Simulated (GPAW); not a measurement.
AlAs (honeycomb monolayer), treated twice.

The cell holds 2 atoms: 1 Al and 1 As. Cell: a = 4.063 Å, b = 4.063 Å, c = 11.400 Å, α = 90.0°, β = 90.0°, γ = 120.0°. Vacuum lies along c.

```xyz
2
Lattice="4.0633 0.0000 0.0000 -2.0316 3.5189 0.0000 0.0000 0.0000 11.4000" Properties=species:S:1:pos:R:3
Al    0.0000    2.3459    5.4753
As    2.0316    1.1730    5.9248
```

The structure was relaxed with PBE. The runs that relaxed it are not among those shown.

The first (GPAW, one-shot HSE06 on PBE, PAW, 9×9×1 mesh, static) moved the gap on the mesh from 1.68 eV to 2.42 eV.

Q: What gap does the second give (GPAW, G0W0 on PBE, PAW, 9×9×1 mesh, 172 bands, screening to 60 eV, full frequency, Hilbert transform)?

3.21 eV, that is +0.79 eV from the first. The hybrid holds a fixed share of exchange, while G0W0 computes the screening of this system.

These stock PAW sets were not made for GW; the filled d or f shell of As lies in the frozen core, which bears on start and correction.

In the G0W0 run levels were corrected at 2 k points alone, so a gap called «on the mesh» is the least over those, and an edge elsewhere would be missed.

Measured cost of this study's runs, whether or not they are used above (GPAW, AlAs, 2 atoms, k-mesh 9×9×1, cutoff 450 eV), all on 4 MPI ranks of Arm Neoverse V1, shared host:

| run | level | bands | screening cutoff | frequencies | wall time |
| --- | --- | --- | --- | --- | --- |
| SCF | PBE | – | – | – | 4.8 s |
| states at fixed density | PBE | 380 | – | – | 2 min |
| G0W0 | PBE | 172 | 60 eV | full frequency | 1.8 min |
| hybrid levels | HSE06 on PBE | – | – | – | 3.4 s |

Each time is that of one step. Some steps read the files of earlier runs, which need not all be listed here.

[Paths, hosts, dates, memory and timing lines, banners, echoed tables and standing remarks are left out of the program output.]

[Logs are printed without paths, hosts, clocks, repeated set-up lines and the standing remarks that a program may print on its own settings, such as how far it seeks lower states.]

[Runs of the session that timed out or met a known fault of the program may be left out.]

[Hosts, paths, dates, database ids (printed as entryN), source tags and the programs' standing remarks are cut or masked in the printed files.]
